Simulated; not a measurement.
# LuAs (Fm-3m): electron–phonon coupling and resistivity, part 2 of 3

How good a conductor is LuAs (Fm-3m) when only phonons scatter, and how much computing does the answer need?

DFT PBEsol, scalar-relativistic, plane waves, PAW.

So far. Step 3 (Relaxation): The largest force is now zero by symmetry and the largest stress component 0.0093 GPa, small enough for phonons. Step 4 (Lattice stability: q 2×2×2, k 6×6×6): Among the solved wavevectors the lowest mode, translations apart, is 72.3 cm⁻¹, so these are real on this k mesh. The relaxed cell has a = 5.610 Å (conventional setting).

**5. Electron–phonon run: q 2×2×2, k 6×6×6, scattering 8×8×8**

A first run on coarse meshes.

Input file input.yaml:

```yaml
crystal:
  lattice:
    - [0.0, 2.8047991491, 2.8047991491]
    - [2.8047991491, 0.0, 2.8047991491]
    - [2.8047991491, 2.8047991491, 0.0]
  atoms:
    - { symbol: Lu, position: [0.5, 0.5, 0.5] }
    - { symbol: As, position: [0.0, 0.0, 0.0] }
kpoints:
  mp_grid: { grid: [6, 6, 6] }
hamiltonian:
  xc: pbesol
scf:
  occupations: { method: methfessel_paxton, width: 0.2 }
output:
  eigenvalues: true
phonons:
  method: dfpt
  qmesh: [2, 2, 2]
  temperatures: { t_max: 1000, t_step: 50 }
  qpath:
    path:
      - [[0.0, 0.0, 0.0], [0.5, 0.0, 0.5], [0.625, 0.25, 0.625]]
      - [[0.375, 0.375, 0.75], [0.0, 0.0, 0.0], [0.5, 0.5, 0.5], [0.5, 0.25, 0.75], [0.5, 0.0, 0.5]]
    npoints: 10
  electrical_resistivity:
    mesh: [8, 8, 8]
    temperatures: [20.0, 50.0, 80.0, 100.0, 150.0, 200.0, 273.0, 300.0, 400.0, 500.0, 600.0, 800.0]
  superconductivity: { mesh: [8, 8, 8], eliashberg_equations: false }
  electron_occupations: "off"
```

The run is started by

```bash
$ dft run input.yaml --threads 4 --pin off --max-ram 10240MiB --backend cpu --events-out ev --progress --plain --runs-dir out
```

Numbers of over 12 decimals in the logs are rounded to 6 here.

The log of the run:

```text
[...]
Crystal: 2 atoms, lattice volume = 44.130 Å³
Basis set: ecut = 420 eV, 869 PW (Γ), exchange–correlation on 54×54×54 points (8 copies of the dense FFT grid, shifted against one another)
Bands: 24, of which v1, the nominal top of the filled ones, is band 20 counted from 1 (19 counted from 0)
Symmetry: 48 space group operations
k-points: 16 of 216
[...]
SCF iter   1: F=—  HF=-19427.434625 eV  |F-HF|=—  |Δ(HF+E_count)|=         —  Δρ=1.57e-3  dr2=1.05e-3  ethr=1.77e-3  ⟨swp⟩=5.5  Hψ=1792  notcnv=0
[...]
SCF iter  11: F=-19427.432348 eV  HF=-19427.432348 eV  |F-HF|=3.64e-12  |Δ(HF+E_count)|=  3.64e-12  S|Δr|=    0.00e0  Δρ=2.29e-8  dr2=2.26e-13  ethr=1.00e-12  ⟨swp⟩=6.4  Hψ=2055  notcnv=0
SCF 1 converged in 11 iterations: F = -19427.432348 eV  dr2 = 2.26e-13
[...]
SCF iter   2: F=-19427.432348 eV  HF=-19427.432348 eV  |F-HF|=3.64e-12  |Δ(HF+E_count)|=   3.05e-6  S|Δr|=    0.00e0  Δρ=1.00e-7  dr2=1.31e-12  ethr=1.00e-12  ⟨swp⟩=9.0  Hψ=2382  notcnv=0
SCF 2 converged in 2 iterations: F = -19427.432348 eV  dr2 = 1.31e-12
[...]
SCF iter   1: F=—  HF=-19427.434625 eV  |F-HF|=—  |Δ(HF+E_count)|=         —  Δρ=1.57e-3  dr2=1.05e-3  ethr=1.77e-3  ⟨swp⟩=5.5  Hψ=1792  notcnv=0
[...]
SCF iter  11: F=-19427.432348 eV  HF=-19427.432348 eV  |F-HF|=0.00e0  |Δ(HF+E_count)|=    0.00e0  S|Δr|=    0.00e0  Δρ=2.31e-8  dr2=2.28e-13  ethr=1.00e-12  ⟨swp⟩=3.9  Hψ=1144  notcnv=0
SCF 3 converged in 11 iterations: F = -19427.432348 eV  dr2 = 2.28e-13
[...]
SCF converged after 11 iterations
[...]
Free energy (F): -19427.432348 eV
[...]
Internal energy: -19427.429777 eV  (E = F + TS)
E sigma→0 (E₀):  -19427.431705 eV
Entropy (-TS):   -0.002570 eV (-1.285 meV/atom)
Fermi energy:    13.672767 eV
[...]
--- Band table (eV; the first three rows and the last of 16) ---
  k-point 0: bands = [... 16 lower, 9.2701, 14.6507, 14.6507, 14.6507, 15.4055, 15.4055, 15.4055, 16.3732]
  k-point 1: bands = [... 16 lower, 9.2705, 12.3569, 13.3426, 13.3426, 15.9064, 15.9694, 15.9694, 18.1238]
  k-point 2: bands = [... 16 lower, 9.2713, 9.9865, 12.1693, 12.1693, 16.4875, 17.1781, 17.1781, 20.2748]
  k-point 15: bands = [... 16 lower, 9.2631, 10.7889, 11.5465, 11.5760, 15.6409, 17.3573, 18.2196, 19.1623]
[...]
ASR residual: 5.783e-6 → 0.000e0 eV/Å²; symmetrization residual: 1.927e-7 eV/Å²
  ASR residual per site (eV/Å²): 5.78e-6 2.60e-6
  Γ frequencies (cm⁻¹): 0.00 0.00 0.00 175.22 175.22 175.22
--- Phonons (arbitrary-q DFPT): 3 irreducible q on the 2×2×2 mesh ---
[...]
interpolated dispersion: 62 rows × 6 modes
[...]
--- Electrical resistivity: potentials and phonons of a 2×2×2 supercell ---
  scattering by harmonic phonons alone, with no dipole-dipole term; scattering by other electrons, impurities, surfaces and spin disorder is left out, and so is spin–orbit coupling
  the resistivity is that of a variational response, whose dependence on the energy is improved iteratively
  at the Fermi level of each mesh (of a tensor a third of its trace):
           mesh   spin    states/(eV spin)  plasma energy (eV)         λ      λ_tr    ħω_log (meV)
          8×8×8                     0.1161              2.4950    0.1206    0.1266          18.516
          4×4×4                     0.1186              1.9125    0.1170    0.1226          18.323
  resistivity on the deck's mesh, µΩ·cm:
     T (K)       trace/3  mesh converged            xx            yy            zz    lowest order   relaxation time
     20.00     1.6831e-2              no     1.6831e-2     1.6831e-2     1.6830e-2       3.1877e-2         1.9313e-2
     50.00     7.6132e-1              no     7.6133e-1     7.6132e-1     7.6132e-1        1.0998e0         7.4609e-1
     80.00      3.0671e0              no      3.0671e0      3.0671e0      3.0671e0        3.6063e0          2.9461e0
    100.00      4.9991e0              no      4.9991e0      4.9991e0      4.9991e0        5.5068e0          4.7907e0
    150.00      9.8558e0              no      9.8558e0      9.8558e0      9.8558e0        1.0234e1          9.4395e0
    200.00      1.4432e1              no      1.4432e1      1.4432e1      1.4432e1        1.4770e1          1.3826e1
    273.00      2.0771e1              no      2.0771e1      2.0771e1      2.0771e1        2.1139e1          1.9900e1
    300.00      2.3051e1              no      2.3051e1      2.3051e1      2.3051e1        2.3443e1          2.2083e1
    400.00      3.1306e1              no      3.1306e1      3.1306e1      3.1306e1        3.1814e1          2.9977e1
    500.00      3.9357e1              no      3.9357e1      3.9357e1      3.9357e1        4.0014e1          3.7659e1
    600.00      4.7268e1              no      4.7268e1      4.7268e1      4.7267e1        4.8099e1          4.5187e1
    800.00      6.2799e1              no      6.2799e1      6.2799e1      6.2798e1        6.4036e1          5.9892e1
  mean free path at 20 K (of a tensor a third of its trace): 40013 nm by what each carries, 33652 by the Fermi surface alone
  Hall coefficient in a weak field at 20 K (a third of the trace): -1.132e-9 m³/C (how far it moves between the two finest meshes is not known); by each state's relaxation time: -1.738e-9 m³/C; by a constant relaxation time: -1.059e-9 m³/C
[...]
the resistivity times a path that all electrons share, by the Fermi surface of the deck's mesh alone (a third of the trace): 5.664e-15 Ω·m²
  not converged in the mesh (λ; λ_tr; the resistivity at 20 K by 28.38 %; the resistivity at 50 K by 83.61 %; the resistivity at 80 K by 74.05 %; the resistivity at 100 K by 70.64 %; the resistivity at 150 K by 66.78 %; the resistivity at 200 K by 64.93 %; the resistivity at 273 K by 62.99 %; the resistivity at 300 K by 62.36 %; the resistivity at 400 K by 60.20 %; the resistivity at 500 K by 58.17 %; the resistivity [...]
  vibrations of 8 cells: unjudged by the run; compare a larger repeat
  the changes of the potential over all sites missed a rigid shift's by 0.00 % (the site terms' by 0.03 %)
  between the force constants' wavevectors the phonons are obtained by Fourier interpolation alone: phonons.electron_occupations is off
--- Superconductivity: potentials and phonons of a 2×2×2 supercell ---
  pairing by harmonic phonons, in the closed forms alone; spin fluctuations are left out, and so is spin–orbit coupling
           mesh         λ    ħω_log (meV)  μ* declared at (meV)
          8×8×8    0.1206          18.516               19.639
          4×4×4    0.1170          18.323               19.387
  λ by the species' shares of the modes' patterns: Lu 0.0349, As 0.0857
  transition temperature on the deck's mesh (K), isotropic and anisotropic, restricted to the Fermi surface (FSR) and over the full bandwidth (FBW), and the last with the density of states resolved in a narrower window:
        μ*   McMillan   Allen–Dynes      iso. FSR      iso. FBW    aniso. FSR    aniso. FBW  narrow window
      0.08      0.000         0.000             -             -             -             -              -
      0.10      0.000         0.000             -             -             -             -              -
      0.12          -             -             -             -             -             -              -
      0.13          -             -             -             -             -             -              -
      0.14          -             -             -             -             -             -              -
      0.16          -             -             -             -             -             -              -
      0.20          -             -             -             -             -             -              -
  not judged without the Eliashberg equations: between neighbouring meshes, the two finest first, λ moves by 3.02 %
  vibrations of 8 cells: unjudged by the run; compare a larger repeat
[...]
```

It took 29 s on 4 threads of Arm Neoverse V1, shared host; peak memory 0.62 GiB; 1.8 min of CPU time.

This step gave:

```
resistivity at 300 K                 : 23.05 μΩ cm
coupling constant λ                  : 0.1206
density of states at the Fermi level : 0.1161 states/eV a spin and cell
log mean phonon energy ħω_log        : 18.52 meV
transport coupling constant λ_tr     : 0.1266, 0.1266, 0.1266 (xx, yy, zz)
Drude plasma energy                  : 2.495, 2.495, 2.495 eV (xx, yy, zz)
resistivity times mean free path     : 56.64, 56.64, 56.64 × 10⁻¹⁶ Ω m² (xx, yy, zz)
second-moment phonon energy ħω₂      : 19.64 meV
coupling λ by branch                 : 0.00466, 0.00481, 0.0129, 0.0464, 0.032, 0.0199 (branches by rank of frequency)
```

Some points of the scattering mesh along the symmetry lines, up to three branches each (those of largest λ), at most 39 rows; the frequencies are those of the scattering step, which can differ from the solved and plainly interpolated ones; single rows converge slowly. Mode couplings:

| q1 | q2 | q3 | branch | ħω (meV) | λ_q | half width (meV) |
| --- | --- | --- | --- | --- | --- | --- |
| 0.25 | 0 | 0.25 | 4 | 21.5 | 0.0849 | 0.0143 |
| 0.25 | 0 | 0.25 | 5 | 21.56 | 0.0608 | 0.0103 |
| 0.25 | 0 | 0.25 | 6 | 21.56 | 0.0608 | 0.0103 |
| 0.5 | 0 | 0.5 | 3 | 10.9 | 0.0257 | 0.00111 |
| 0.5 | 0 | 0.5 | 4 | 19.8 | 0.254 | 0.0363 |
| 0.5 | 0 | 0.5 | 5 | 19.8 | 0.254 | 0.0363 |
| 0.375 | 0.375 | 0.75 | 1 | 9.99 | 0.0105 | 3.82e-4 |
| 0.375 | 0.375 | 0.75 | 4 | 19.98 | 0.124 | 0.018 |
| 0.375 | 0.375 | 0.75 | 5 | 21.43 | 0.0164 | 0.00274 |
| 0.125 | 0.125 | 0.25 | 3 | 11.27 | 0.093 | 0.00431 |
| 0.125 | 0.125 | 0.25 | 4 | 20.88 | 0.0434 | 0.0069 |
| 0.125 | 0.125 | 0.25 | 6 | 22.29 | 0.191 | 0.0347 |
| 0.25 | 0.25 | 0.25 | 1 | 8.96 | 0.00965 | 2.82e-4 |
| 0.25 | 0.25 | 0.25 | 3 | 13.3 | 0.0405 | 0.00261 |
| 0.25 | 0.25 | 0.25 | 6 | 23.21 | 0.0776 | 0.0153 |
| 0.5 | 0.5 | 0.5 | 3 | 18.48 | 8.50e-7 | 1.06e-7 |
| 0.5 | 0.5 | 0.5 | 4 | 20.97 | 5.13e-7 | 8.23e-8 |
| 0.5 | 0.5 | 0.5 | 5 | 20.97 | 5.13e-7 | 8.23e-8 |
| 0.5 | 0.25 | 0.75 | 1 | 11.06 | 0.00606 | 2.70e-4 |
| 0.5 | 0.25 | 0.75 | 2 | 11.06 | 0.00606 | 2.70e-4 |
| 0.5 | 0.25 | 0.75 | 4 | 19.45 | 0.00963 | 0.00133 |
| 0.5 | 0 | 0.5 | 3 | 10.9 | 0.0257 | 0.00111 |
| 0.5 | 0 | 0.5 | 4 | 19.8 | 0.254 | 0.0363 |
| 0.5 | 0 | 0.5 | 5 | 19.8 | 0.254 | 0.0363 |

By its own test the run is not converged in the mesh. λ = 0.121 and 23.1 μΩ cm at 300 K. The run's own test puts 62 % between its two finest meshes on the component of the resistivity at 300 K that moves most, so it is not converged.

**6. Electron–phonon run: q 2×2×2, k 8×8×8, scattering 12×12×12**

The next rung changes the k mesh of the density and its response; the scattering mesh, which samples the Fermi surface; the phonon self-energy between the q points, now taken in.

input.yaml, the sections that differ from step 5:

```yaml
kpoints:
  mp_grid: { grid: [8, 8, 8] }
phonons:
  method: dfpt
  qmesh: [2, 2, 2]
  temperatures: { t_max: 1000, t_step: 50 }
  qpath:
    path:
      - [[0.0, 0.0, 0.0], [0.5, 0.0, 0.5], [0.625, 0.25, 0.625]]
      - [[0.375, 0.375, 0.75], [0.0, 0.0, 0.0], [0.5, 0.5, 0.5], [0.5, 0.25, 0.75], [0.5, 0.0, 0.5]]
    npoints: 10
  electrical_resistivity:
    mesh: [12, 12, 12]
    temperatures: [20.0, 50.0, 80.0, 100.0, 150.0, 200.0, 273.0, 300.0, 400.0, 500.0, 600.0, 800.0]
  superconductivity: { mesh: [12, 12, 12] }
# crystal, hamiltonian, scf, output: as in step 5
```

The log of the run:

```text
[...]
Crystal: 2 atoms, lattice volume = 44.130 Å³
Basis set: ecut = 420 eV, 869 PW (Γ), exchange–correlation on 54×54×54 points (8 copies of the dense FFT grid, shifted against one another)
Bands: 24, of which v1, the nominal top of the filled ones, is band 20 counted from 1 (19 counted from 0)
Symmetry: 48 space group operations
k-points: 29 of 512
[...]
not converged in the mesh (λ): between neighbouring meshes, the two finest first, λ moves by 19.20 % and 15.58 % and the anisotropic transition temperature over the full bandwidth at μ* = 0.13 by nothing (neither mesh has one) and nothing (neither mesh has one); converged means that the two finest part by at most 2.00 % and 5.00 %
  vibrations of 8 cells: unjudged by the run; compare a larger repeat
[...]
[key lines of the parts left out:]
SCF converged after 9 iterations
Free energy (F): -19427.441730 eV
Fermi energy:    13.874010 eV
```

Elapsed: 75 s, on 4 threads; peak memory 1.6 GiB.

This step gave:

* zero point energy: 0.05097 eV/cell
* Debye temperature (second moment): 269 K
* resistivity at 300 K: 17.76 μΩ cm
* coupling constant λ: 0.1055
* density of states at the Fermi level: 0.1072 states/eV a spin and cell
* log mean phonon energy ħω_log: 17.86 meV
* transport coupling constant λ_tr: 0.1126, 0.1126, 0.1126 (xx, yy, zz)
* Drude plasma energy: 2.676, 2.676, 2.676 eV (xx, yy, zz)
* resistivity times mean free path: 53.32, 53.32, 53.32 × 10⁻¹⁶ Ω m² (xx, yy, zz)
* second-moment phonon energy ħω₂: 20.25 meV
* coupling λ by branch: 0.00634, 0.00652, 0.012, 0.0406, 0.0219, 0.0182 (branches by rank of frequency)

By its own test the run is not converged in the mesh. λ = 0.105 and 17.8 μΩ cm at 300 K, against 0.121 and 23.1 in the run with q 2×2×2, k 6×6×6, scattering 8×8×8 (-12.5 % and -23.0 %). The run's own test puts 61 % between its two finest meshes on the component of the resistivity at 300 K that moves most, more than that change. By the run's own test λ moves by 19 % between its two finest scattering meshes.

**7. Coupling and resistivity: q 3×3×3, k 9×9×9, scattering 12×12×12**

The next rung changes the q mesh, which sets the reach of the force constants and couplings; the k mesh of the density and its response.

input.yaml: that of step 6 with these lines changed.

```diff
@@ -9,3 +9,3 @@
 kpoints:
-  mp_grid: { grid: [8, 8, 8] }
+  mp_grid: { grid: [9, 9, 9] }
 hamiltonian:
@@ -18,3 +18,3 @@
   method: dfpt
-  qmesh: [2, 2, 2]
+  qmesh: [3, 3, 3]
   temperatures: { t_max: 1000, t_step: 50 }
```

The log of the run:

```text
[...]
Crystal: 2 atoms, lattice volume = 44.130 Å³
Basis set: ecut = 420 eV, 869 PW (Γ), exchange–correlation on 54×54×54 points (8 copies of the dense FFT grid, shifted against one another)
Bands: 24, of which v1, the nominal top of the filled ones, is band 20 counted from 1 (19 counted from 0)
Symmetry: 48 space group operations
k-points: 35 of 729
[...]
0.14          -             -    none_found    none_found    none_found    none_found     none_found
      0.16          -             -    none_found    none_found    none_found    none_found     none_found
      0.20          -             -    none_found    none_found    none_found    none_found     none_found
  none_found: no transition down to 0.1 K
[...]
vibrations of 27 cells: unjudged by the run; compare a larger repeat
[...]
[key lines of the parts left out:]
SCF converged after 11 iterations
Free energy (F): -19427.441982 eV
Fermi energy:    13.939250 eV
```

Wall time 4.4 min (4 threads); peak memory 3.5 GiB; 17 min of CPU time.

Numbers from this step:

* zero point energy: 0.05139 eV/cell
* highest frequency, solved or plainly interpolated: 209.8 cm⁻¹
* Debye temperature (second moment): 273 K
* resistivity at 300 K: 17.69 μΩ cm
* coupling constant λ: 0.1047
* density of states at the Fermi level: 0.1071 states/eV a spin and cell
* log mean phonon energy ħω_log: 18.35 meV
* transport coupling constant λ_tr: 0.1122, 0.1122, 0.1122 (xx, yy, zz)
* Drude plasma energy: 2.674, 2.674, 2.674 eV (xx, yy, zz)
* resistivity times mean free path: 53.4, 53.4, 53.4 × 10⁻¹⁶ Ω m² (xx, yy, zz)
* second-moment phonon energy ħω₂: 20.58 meV
* coupling λ by branch: 0.00568, 0.00618, 0.0114, 0.0387, 0.0227, 0.0201 (branches by rank of frequency)

By its own test the run is not converged in the mesh. λ = 0.105 and 17.7 μΩ cm at 300 K, against 0.105 and 17.8 in the run with q 2×2×2, k 8×8×8, scattering 12×12×12 (-0.8 % and -0.4 %). By the run's own test λ moves by 20 % between its two finest scattering meshes.

[end of part 2 of 3]

[Logs are printed without paths, hosts, clocks, repeated set-up lines and the standing remarks that a program may print on its own settings, such as how far it seeks lower states.]

[Hosts, paths, dates, database ids (printed as entryN), source tags and the programs' standing remarks are cut or masked in the printed files.]
